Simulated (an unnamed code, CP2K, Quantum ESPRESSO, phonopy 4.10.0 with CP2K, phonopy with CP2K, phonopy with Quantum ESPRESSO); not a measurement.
# ScBr3 (Pm-3m): what a setting does to phonons from forces, part 2 of 3

Aim: how the phonons of ScBr3 (Pm-3m) from displaced cells move with one setting, and at what cost.

Quantum ESPRESSO 7.5; DFT LDA, scalar-relativistic, plane waves, JTH PAW pseudopotentials (first level; the others are named where they enter).

So far, highest optical zone-centre mode (no LO-TO term) (cm⁻¹): step 5 (from forces to phonons, Quantum ESPRESSO LDA (own cell)) 192; step 7 (force constants by phonopy, shift 0.02 Å, LDA, phonopy 4.10.0 with CP2K) 196.

The structure was built from a prototype and need not be the compound's stable phase.

## (8) Side by side: Quantum ESPRESSO LDA JTH PAW 40 (own cell) and CP2K LDA DZVP-MOLOPT-SR-GTH 800, shift 0.02 A

Both runs label their modes, so like is set beside like.

Worked out from the results:

```yaml
root_mean_square_difference: 11.25 cm⁻¹
largest_difference: 17.47 cm⁻¹
```

Optical modes, paired by symmetry label. Frequencies side by side, by row:

```csv
q (reciprocal lattice),mode,Quantum ESPRESSO LDA JTH PAW 40 (own cell) (cm⁻¹),"CP2K LDA DZVP-MOLOPT-SR-GTH 800, shift 0.02 A (cm⁻¹)"
0 0 0,4,41.81,49.68
0 0 0,5,41.81,49.68
0 0 0,6,41.81,49.68
0 0 0,7,50.79,68.26
0 0 0,8,50.79,68.26
0 0 0,9,50.79,68.26
0 0 0,10,192.5,196
0 0 0,11,192.5,196
0 0 0,12,192.5,196
```

The largest difference on the solved modes is 17.5 cm⁻¹, 9.1 % of the first level's highest frequency, on a mode that goes from 51 to 68 cm⁻¹.

## (9) Forces on displaced atoms, shift 0.001 Å

File forces.py:

```python
import os
import numpy as np
from ase.io import read, write
from ase.units import Rydberg
from ase.calculators.cp2k import CP2K
from glob import glob

INP = '''&FORCE_EVAL
 &DFT
  &XC
   &XC_FUNCTIONAL PADE
   &END
  &END
  &MGRID
   REL_CUTOFF 60
  &END
  &QS
   EPS_DEFAULT 1E-12
  &END
  &KPOINTS
   SCHEME MONKHORST-PACK 6 6 6
   GAMMA_CENTERED T
  &END
  &SCF
   EPS_SCF 2E-8
   SCF_GUESS ATOMIC
   ADDED_MOS 8
   &DIAGONALIZATION
   &END
   &MIXING
    METHOD BROYDEN_MIXING
    ALPHA 0.2
    NBUFFER 10
   &END
   &SMEAR
    METHOD FERMI_DIRAC
    ELECTRONIC_TEMPERATURE 300
   &END
  &END
 &END
&END'''

def calculator(label):
    return CP2K(command='mpirun -n 2 cp2k.psmp -s', label=label, xc=None, basis_set='DZVP-MOLOPT-SR-GTH', basis_set_file='BASIS_MOLOPT',
                potential_file='GTH_POTENTIALS', pseudo_potential='GTH-PADE', cutoff=800 * Rydberg, max_scf=200,
                stress_tensor=False, print_level='MEDIUM', inp=INP)

forces = []
for name in sorted(glob('POSCAR-*')):
    atoms = read(name, format='vasp')
    atoms.calc = calculator(name.replace('POSCAR', 'disp'))
    forces.append(atoms.get_forces())
    print(name, 'energy', round(atoms.get_potential_energy(), 6), 'eV  largest force', round(float(abs(forces[-1]).max()), 5), 'eV/A', flush=True)
    atoms.calc.close()
np.save('forces.npy', np.array(forces))
```

File POSCAR:

```
Sc Br
 1.0000000000000000
     5.1616729000000001    0.0000000000000000    0.0000000000000000
     0.0000000000000000    5.1616729000000001    0.0000000000000000
     0.0000000000000000    0.0000000000000000    5.1616729000000001
 Sc  Br 
   1   3
Direct
  0.0000000000000000  0.0000000000000000  0.0000000000000000
  0.5000000000000000  0.0000000000000000  0.0000000000000000
  0.0000000000000000  0.5000000000000000  0.0000000000000000
  0.0000000000000000  0.0000000000000000  0.5000000000000000
```

File displace.py:

```python
import phonopy
from phonopy.interface.calculator import read_crystal_structure, write_supercells_with_displacements

cell, info = read_crystal_structure('POSCAR', interface_mode='vasp')
ph = phonopy.Phonopy(cell, supercell_matrix=[1, 1, 1], primitive_matrix='P')
ph.generate_displacements(distance=0.001)
write_supercells_with_displacements('vasp', ph.supercell, ph.supercells_with_displacements)
ph.save('phonopy_disp.yaml')
print(len(ph.supercells_with_displacements), 'displaced supercells of', len(ph.supercell), 'atoms')
```

Started as:

```
python displace.py
python forces.py
```

What it wrote:

```text
POSCAR-001 energy -2374.513913 eV  largest force 0.00364 eV/A
POSCAR-002 energy -2374.513913 eV  largest force 0.00483 eV/A
```

The largest force components lie between 0.0036 and 0.0048 eV/Å; forces this small want a tight SCF.

## (10) From forces to phonons, shift 0.001 Å

File phonons.py:

```python
import numpy as np
import phonopy

ph = phonopy.load('phonopy_disp.yaml', produce_fc=False, is_nac=False)
f = np.load('forces.npy')
ph.forces = f - f.mean(axis=1, keepdims=True)
ph.produce_force_constants()
ph.symmetrize_force_constants()
ph.run_qpoints([[0, 0, 0]])
print('THz', np.round(ph.qpoints.frequencies[0], 3))
ph.set_irreps([0, 0, 0], degeneracy_tolerance=0.05)
ph.show_irreps()
```

Started as:

```
python phonons.py
```

What it wrote:

```text
THz [-0.     0.     0.     1.49   1.49   1.49   2.042  2.042  2.042  5.871
  5.871  5.871]

-------------------------------
  Irreducible representations
-------------------------------
q-point: [0. 0. 0.]
Point group: m-3m
Point group at q-point: m-3m

Original rotation matrices:

     1         2         3         4         5         6
 --------  --------  --------  --------  --------  --------
  1  0  0  -1  0  0   0 -1  0   0  1  0  -1  0  0   1  0  0
  0  1  0   0 -1  0   1  0  0  -1  0  0   0 -1  0   0  1  0
  0  0  1   0  0 -1   0  0  1   0  0 -1   0  0  1   0  0 -1

     7         8         9        10        11        12
 --------  --------  --------  --------  --------  --------
[...]
13        14        15        16        17        18
 --------  --------  --------  --------  --------  --------
[...]
37        38        39        40        41        42
[...]
43        44        45        46        47        48
[...]
Transformation matrix:

 1.000  0.000  0.000
 0.000  1.000  0.000
 0.000  0.000  1.000
[...]
C4^2       sgh       C2        sgd       C3        S6
[...]
C2        sgd       C3        S6        C4        S4
[...]
C3        S6        C2        sgd       C3        S6
[...]
C4        S4        C3        S6        C4        S4
[...]
C3        S6        C2        sgd       C3        S6
 --------  --------  --------  --------  --------  --------
[...]
C2        sgd       C3        S6        C4        S4
 --------  --------  --------  --------  --------  --------
[...]
0  0 -1   0  0  1   0  0 -1   0  0  1   0  0 -1   0  0  1
  0 -1  0   0  1  0  -1  0  0   1  0  0   0  1  0   0 -1  0

Character table:

  1 (  -0.000): T1u
    ( 3,   0.0) ( 3, 180.0) ( 1,   0.0) ( 1, 180.0) ( 1, 180.0) ( 1,   0.0)
    ( 1,   0.0) ( 1, 180.0) ( 1, 180.0) ( 1,   0.0) ( 1, 180.0) ( 1,   0.0)
    ( 1, 180.0) ( 1,   0.0) ( 1, 180.0) ( 1,   0.0) ( 0,   0.0) ( 0,   0.0)
[...]
4 (   1.490): T2u
[...]
7 (   2.042): T1u
[...]
10 (   5.871): T1u
[...]
( 0,   0.0) ( 0,   0.0) ( 1, 180.0) ( 1,   0.0) ( 0,   0.0) ( 0,   0.0)
    ( 1, 180.0) ( 1,   0.0) ( 0,   0.0) ( 0,   0.0) ( 1,   0.0) ( 1, 180.0)
```

The highest optical mode goes from 192 cm⁻¹ in the first run to 196 cm⁻¹ in the same cell.

## (11) Side by side: Quantum ESPRESSO LDA JTH PAW 40 (own cell) and CP2K LDA DZVP-MOLOPT-SR-GTH 800, shift 0.001 A

Numbers from this step:

```
root-mean-square difference : 11.17 cm⁻¹
largest difference          : 17.33 cm⁻¹
```

Optical modes, paired by symmetry label. Frequencies side by side, by row:

```csv
q (reciprocal lattice),mode,Quantum ESPRESSO LDA JTH PAW 40 (own cell) (cm⁻¹),"CP2K LDA DZVP-MOLOPT-SR-GTH 800, shift 0.001 A (cm⁻¹)"
0 0 0,4,41.81,49.71
0 0 0,5,41.81,49.71
0 0 0,6,41.81,49.71
0 0 0,7,50.79,68.12
0 0 0,8,50.79,68.12
0 0 0,9,50.79,68.12
0 0 0,10,192.5,195.8
0 0 0,11,192.5,195.8
0 0 0,12,192.5,195.8
```

The largest difference on the solved modes is 17.3 cm⁻¹, 9.0 % of the first level's highest frequency, on a mode that goes from 51 to 68 cm⁻¹.

## (12) Displaced cells, shift 0.005 Å

forces.py is that of step 9.

POSCAR is that of step 9.

displace.py, as its differences from that of step 9:

```diff
@@ -5,3 +5,3 @@
 ph = phonopy.Phonopy(cell, supercell_matrix=[1, 1, 1], primitive_matrix='P')
-ph.generate_displacements(distance=0.001)
+ph.generate_displacements(distance=0.005)
 write_supercells_with_displacements('vasp', ph.supercell, ph.supercells_with_displacements)
```

Started as:

```
python displace.py
python forces.py
```

What it wrote:

```text
POSCAR-001 energy -2374.513882 eV  largest force 0.01819 eV/A
POSCAR-002 energy -2374.513866 eV  largest force 0.02413 eV/A
```

The largest force components lie between 0.018 and 0.024 eV/Å.

## (13) From forces to phonons, shift 0.005 Å

phonons.py is that of step 10.

Started as:

```
python phonons.py
```

What it wrote:

```text
THz [-0.    -0.     0.     1.49   1.49   1.49   2.042  2.042  2.042  5.872
  5.872  5.872]

-------------------------------
  Irreducible representations
-------------------------------
q-point: [0. 0. 0.]
Point group: m-3m
Point group at q-point: m-3m

Original rotation matrices:

     1         2         3         4         5         6
 --------  --------  --------  --------  --------  --------
  1  0  0  -1  0  0   0 -1  0   0  1  0  -1  0  0   1  0  0
  0  1  0   0 -1  0   1  0  0  -1  0  0   0 -1  0   0  1  0
  0  0  1   0  0 -1   0  0  1   0  0 -1   0  0  1   0  0 -1

     7         8         9        10        11        12
 --------  --------  --------  --------  --------  --------
[...]
13        14        15        16        17        18
 --------  --------  --------  --------  --------  --------
[...]
37        38        39        40        41        42
[...]
43        44        45        46        47        48
[...]
Transformation matrix:

 1.000  0.000  0.000
 0.000  1.000  0.000
 0.000  0.000  1.000
[...]
C4^2       sgh       C2        sgd       C3        S6
[...]
C2        sgd       C3        S6        C4        S4
[...]
C3        S6        C2        sgd       C3        S6
[...]
C4        S4        C3        S6        C4        S4
[...]
C3        S6        C2        sgd       C3        S6
 --------  --------  --------  --------  --------  --------
[...]
C2        sgd       C3        S6        C4        S4
 --------  --------  --------  --------  --------  --------
[...]
0  0 -1   0  0  1   0  0 -1   0  0  1   0  0 -1   0  0  1
  0 -1  0   0  1  0  -1  0  0   1  0  0   0  1  0   0 -1  0

Character table:

  1 (  -0.000): T1u
    ( 3,   0.0) ( 3, 180.0) ( 1,   0.0) ( 1, 180.0) ( 1, 180.0) ( 1,   0.0)
    ( 1,   0.0) ( 1, 180.0) ( 1, 180.0) ( 1,   0.0) ( 1, 180.0) ( 1,   0.0)
    ( 1, 180.0) ( 1,   0.0) ( 1, 180.0) ( 1,   0.0) ( 0,   0.0) ( 0,   0.0)
[...]
4 (   1.490): T2u
[...]
7 (   2.042): T1u
[...]
10 (   5.872): T1u
[...]
( 0,   0.0) ( 0,   0.0) ( 1, 180.0) ( 1,   0.0) ( 0,   0.0) ( 0,   0.0)
    ( 1, 180.0) ( 1,   0.0) ( 0,   0.0) ( 0,   0.0) ( 1,   0.0) ( 1, 180.0)
```

The highest optical mode goes from 192 cm⁻¹ in the first run to 196 cm⁻¹ in the same cell.

## (14) Side by side: Quantum ESPRESSO LDA JTH PAW 40 (own cell) and CP2K LDA DZVP-MOLOPT-SR-GTH 800, shift 0.005 A

Numbers from this step:

```yaml
largest_difference: 17.34 cm⁻¹
```

Optical modes, paired by symmetry label. Frequencies side by side, by row:

```csv
q (reciprocal lattice),mode,Quantum ESPRESSO LDA JTH PAW 40 (own cell) (cm⁻¹),"CP2K LDA DZVP-MOLOPT-SR-GTH 800, shift 0.005 A (cm⁻¹)"
0 0 0,4,41.81,49.71
0 0 0,5,41.81,49.71
0 0 0,6,41.81,49.71
0 0 0,7,50.79,68.13
0 0 0,8,50.79,68.13
0 0 0,9,50.79,68.13
0 0 0,10,192.5,195.9
0 0 0,11,192.5,195.9
0 0 0,12,192.5,195.9
```

The largest difference on the solved modes is 17.3 cm⁻¹, 9.0 % of the first level's highest frequency, on a mode that goes from 51 to 68 cm⁻¹.

## (15) Displaced cells, shift 0.05 Å

forces.py is that of step 12.

POSCAR is that of step 12.

displace.py, as its differences from that of step 12:

```diff
@@ -5,3 +5,3 @@
 ph = phonopy.Phonopy(cell, supercell_matrix=[1, 1, 1], primitive_matrix='P')
-ph.generate_displacements(distance=0.005)
+ph.generate_displacements(distance=0.05)
 write_supercells_with_displacements('vasp', ph.supercell, ph.supercells_with_displacements)
```

Started as:

```
python displace.py
python forces.py
```

What it wrote:

```text
POSCAR-001 energy -2374.510544 eV  largest force 0.18612 eV/A
POSCAR-002 energy -2374.509071 eV  largest force 0.24232 eV/A
```

The largest force components lie between 0.19 and 0.24 eV/Å.

## (16) From forces to phonons, shift 0.05 Å

phonons.py is that of step 13.

Started as:

```
python phonons.py
```

What it wrote:

```text
THz [-0.     0.     0.     1.485  1.485  1.485  2.071  2.071  2.071  5.908
  5.908  5.908]

-------------------------------
  Irreducible representations
-------------------------------
q-point: [0. 0. 0.]
Point group: m-3m
Point group at q-point: m-3m

Original rotation matrices:

     1         2         3         4         5         6
 --------  --------  --------  --------  --------  --------
  1  0  0  -1  0  0   0 -1  0   0  1  0  -1  0  0   1  0  0
  0  1  0   0 -1  0   1  0  0  -1  0  0   0 -1  0   0  1  0
  0  0  1   0  0 -1   0  0  1   0  0 -1   0  0  1   0  0 -1

     7         8         9        10        11        12
 --------  --------  --------  --------  --------  --------
[...]
13        14        15        16        17        18
 --------  --------  --------  --------  --------  --------
[...]
37        38        39        40        41        42
[...]
43        44        45        46        47        48
[...]
Transformation matrix:

 1.000  0.000  0.000
 0.000  1.000  0.000
 0.000  0.000  1.000
[...]
C4^2       sgh       C2        sgd       C3        S6
[...]
C2        sgd       C3        S6        C4        S4
[...]
C3        S6        C2        sgd       C3        S6
[...]
C4        S4        C3        S6        C4        S4
[...]
C3        S6        C2        sgd       C3        S6
 --------  --------  --------  --------  --------  --------
[...]
C2        sgd       C3        S6        C4        S4
 --------  --------  --------  --------  --------  --------
[...]
0  0 -1   0  0  1   0  0 -1   0  0  1   0  0 -1   0  0  1
  0 -1  0   0  1  0  -1  0  0   1  0  0   0  1  0   0 -1  0

Character table:

  1 (  -0.000): T1u
    ( 3,   0.0) ( 3, 180.0) ( 1,   0.0) ( 1, 180.0) ( 1, 180.0) ( 1,   0.0)
    ( 1,   0.0) ( 1, 180.0) ( 1, 180.0) ( 1,   0.0) ( 1, 180.0) ( 1,   0.0)
    ( 1, 180.0) ( 1,   0.0) ( 1, 180.0) ( 1,   0.0) ( 0,   0.0) ( 0,   0.0)
[...]
4 (   1.485): T2u
[...]
7 (   2.071): T1u
[...]
10 (   5.908): T1u
[...]
( 0,   0.0) ( 0,   0.0) ( 1, 180.0) ( 1,   0.0) ( 0,   0.0) ( 0,   0.0)
    ( 1, 180.0) ( 1,   0.0) ( 0,   0.0) ( 0,   0.0) ( 1,   0.0) ( 1, 180.0)
```

The highest optical mode goes from 192 cm⁻¹ in the first run to 197 cm⁻¹ in the same cell.

## (17) Side by side: Quantum ESPRESSO LDA JTH PAW 40 (own cell) and CP2K LDA DZVP-MOLOPT-SR-GTH 800, shift 0.05 A

Numbers from this step:

| Property | Result |
| --- | --- |
| root-mean-square difference | 11.77 cm⁻¹ |
| largest difference | 18.3 cm⁻¹ |

Optical modes, paired by symmetry label. Frequencies side by side, by row:

```csv
q (reciprocal lattice),mode,Quantum ESPRESSO LDA JTH PAW 40 (own cell) (cm⁻¹),"CP2K LDA DZVP-MOLOPT-SR-GTH 800, shift 0.05 A (cm⁻¹)"
0 0 0,4,41.81,49.54
0 0 0,5,41.81,49.54
0 0 0,6,41.81,49.54
0 0 0,7,50.79,69.09
0 0 0,8,50.79,69.09
0 0 0,9,50.79,69.09
0 0 0,10,192.5,197.1
0 0 0,11,192.5,197.1
0 0 0,12,192.5,197.1
```

The largest difference on the solved modes is 18.3 cm⁻¹, 9.5 % of the first level's highest frequency, on a mode that goes from 51 to 69 cm⁻¹.

## (18) Displaced cells, shift 0.1 Å

forces.py is that of step 15.

POSCAR is that of step 15.

displace.py, as its differences from that of step 15:

```diff
@@ -5,3 +5,3 @@
 ph = phonopy.Phonopy(cell, supercell_matrix=[1, 1, 1], primitive_matrix='P')
-ph.generate_displacements(distance=0.05)
+ph.generate_displacements(distance=0.1)
 write_supercells_with_displacements('vasp', ph.supercell, ph.supercells_with_displacements)
```

Started as:

```
python displace.py
python forces.py
```

What it wrote:

```text
POSCAR-001 energy -2374.499681 eV  largest force 0.39906 eV/A
POSCAR-002 energy -2374.494446 eV  largest force 0.49096 eV/A
```

The largest force components lie between 0.40 and 0.49 eV/Å.

## (19) Force constants by phonopy, shift 0.1 Å

phonons.py is that of step 16.

Started as:

```
python phonons.py
```

What it wrote:

```text
THz [-0.     0.     0.     1.47   1.47   1.47   2.156  2.156  2.156  6.022
  6.022  6.022]

-------------------------------
  Irreducible representations
-------------------------------
q-point: [0. 0. 0.]
Point group: m-3m
Point group at q-point: m-3m

Original rotation matrices:

     1         2         3         4         5         6
 --------  --------  --------  --------  --------  --------
  1  0  0  -1  0  0   0 -1  0   0  1  0  -1  0  0   1  0  0
  0  1  0   0 -1  0   1  0  0  -1  0  0   0 -1  0   0  1  0
  0  0  1   0  0 -1   0  0  1   0  0 -1   0  0  1   0  0 -1

     7         8         9        10        11        12
 --------  --------  --------  --------  --------  --------
[...]
13        14        15        16        17        18
 --------  --------  --------  --------  --------  --------
[...]
37        38        39        40        41        42
[...]
43        44        45        46        47        48
[...]
Transformation matrix:

 1.000  0.000  0.000
 0.000  1.000  0.000
 0.000  0.000  1.000
[...]
C4^2       sgh       C2        sgd       C3        S6
[...]
C2        sgd       C3        S6        C4        S4
[...]
C3        S6        C2        sgd       C3        S6
[...]
C4        S4        C3        S6        C4        S4
[...]
C3        S6        C2        sgd       C3        S6
 --------  --------  --------  --------  --------  --------
[...]
C2        sgd       C3        S6        C4        S4
 --------  --------  --------  --------  --------  --------
[...]
0  0 -1   0  0  1   0  0 -1   0  0  1   0  0 -1   0  0  1
  0 -1  0   0  1  0  -1  0  0   1  0  0   0  1  0   0 -1  0

Character table:

  1 (  -0.000): T1u
    ( 3,   0.0) ( 3, 180.0) ( 1,   0.0) ( 1, 180.0) ( 1, 180.0) ( 1,   0.0)
    ( 1,   0.0) ( 1, 180.0) ( 1, 180.0) ( 1,   0.0) ( 1, 180.0) ( 1,   0.0)
    ( 1, 180.0) ( 1,   0.0) ( 1, 180.0) ( 1,   0.0) ( 0,   0.0) ( 0,   0.0)
[...]
4 (   1.470): T2u
[...]
7 (   2.156): T1u
[...]
10 (   6.022): T1u
[...]
( 0,   0.0) ( 0,   0.0) ( 1, 180.0) ( 1,   0.0) ( 0,   0.0) ( 0,   0.0)
    ( 1, 180.0) ( 1,   0.0) ( 0,   0.0) ( 0,   0.0) ( 1,   0.0) ( 1, 180.0)
```

The highest optical mode goes from 192 cm⁻¹ in the first run to 201 cm⁻¹ in the same cell.

## (20) The two compared: Quantum ESPRESSO LDA JTH PAW 40 (own cell) and CP2K LDA DZVP-MOLOPT-SR-GTH 800, shift 0.1 A

Worked out from the results:

```yaml
root_mean_square_difference: 13.78 cm⁻¹
largest_difference: 21.13 cm⁻¹
```

Optical modes, paired by symmetry label. Frequencies side by side, by row:

```csv
q (reciprocal lattice),mode,Quantum ESPRESSO LDA JTH PAW 40 (own cell) (cm⁻¹),"CP2K LDA DZVP-MOLOPT-SR-GTH 800, shift 0.1 A (cm⁻¹)"
0 0 0,4,41.81,49.04
0 0 0,5,41.81,49.04
0 0 0,6,41.81,49.04
0 0 0,7,50.79,71.92
0 0 0,8,50.79,71.92
0 0 0,9,50.79,71.92
0 0 0,10,192.5,200.9
0 0 0,11,192.5,200.9
0 0 0,12,192.5,200.9
```

The largest difference on the solved modes is 21.1 cm⁻¹, 11 % of the first level's highest frequency, on a mode that goes from 51 to 72 cm⁻¹.

[end of part 2 of 3]

[Host names and launcher messages were left out of these logs when they were recorded.]

[Logs are printed without paths, hosts, clocks, repeated set-up lines and the standing remarks that a program may print on its own settings, such as how far it seeks lower states.]

[Hosts, paths, dates, database ids (printed as entryN), source tags and the programs' standing remarks are cut or masked in the printed files.]
